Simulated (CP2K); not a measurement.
Consider piperidine at its PBE geometry (Å).

```xyz
17

C     0.2678   -1.1632    0.5687
C    -1.1538   -0.8944    0.0331
C    -1.2908    0.5714   -0.4603
N    -0.3579    1.5044    0.1835
C     1.0487    1.1473   -0.0939
C     1.3000   -0.3765   -0.2453
H     0.3341   -0.8549    1.6251
H     0.4871   -2.2397    0.5536
H    -1.3799   -1.5840   -0.7956
H    -1.8939   -1.1025    0.8202
H    -1.0988    0.6249   -1.5435
H    -2.3160    0.9386   -0.3122
H    -0.5182    1.4964    1.1921
H     1.6590    1.5548    0.7247
H     1.3672    1.6686   -1.0119
H     1.2201   -0.6690   -1.3043
H     2.3255   -0.6222    0.0660
```

Method: CP2K XAS_TDP, all-electron GAPW, PBEh(45%), aug-cc-pVDZ, TDA, GW2X-corrected core level, no relativity.

**Question.** Predict the bright core excitations at the C K edge.

Leading lines: C1 289.55 eV, C2 289.44 eV and C3 290.26 eV. The leading line of an atom is its first one with 35 % of the strongest within 2.5 eV of its lowest line over the strength cut. Core ionisation energies at this level: C2 291.49, C3 292.23 and C1 291.59 eV.

The first six lines of each atom computed with a strength over 0.0015:

```
                       atom  energy (eV)  states  strength, one atom  above the computed threshold
 C1 (bonded to 2 C and 2 H)       289.55       1              0.0080                              
                                  290.05       1              0.0159                              
                                  290.72       1              0.0017                              
                                  291.33       1              0.0056                              
                                  292.12       1              0.0134                           yes
                                  292.36       2              0.0041                           yes
 C2 (bonded to 2 C and 2 H)       289.44       1              0.0103                              
                                  289.89       1              0.0163                              
                                  291.02       1              0.0027                              
                                  291.22       1              0.0035                              
                                  292.04       1              0.0091                           yes
                                  292.16       1              0.0077                           yes
C3 (bonded to C, N and 2 H)       290.26       1              0.0106                              
                                  290.74       1              0.0138                              
                                  291.15       1              0.0063                              
                                  291.46       1              0.0021                              
                                  291.68       1              0.0044                              
                                  292.00       1              0.0053
```

Lines are vertical, at one geometry, with no vibrational structure. GW2X ionisation energies and lines can be off by 1 to 2 eV either way, and a good line position may hide errors that cancel. Atoms with the same bonds but other surroundings in this conformer are left out. These values hold no scalar relativity, about 0.1 eV for C 1s. Rydberg lines, and the discretised continuum above threshold, depend on the basis and the box.

Measured cost: 53 s on 2 threads of Arm Neoverse V1, shared host (CP2K, core-level spectrum, PBEh(45%), all-electron, C5H11N, 17 atoms, basis aug-cc-pVDZ).

[Banner, clock and machine lines of the logs are left out without a mark of their own.]

[Logs are printed without paths, hosts, clocks, repeated set-up lines and the standing remarks that a program may print on its own settings, such as how far it seeks lower states.]

[Hosts, paths, dates, database ids (printed as entryN), source tags and the programs' standing remarks are cut or masked in the printed files.]
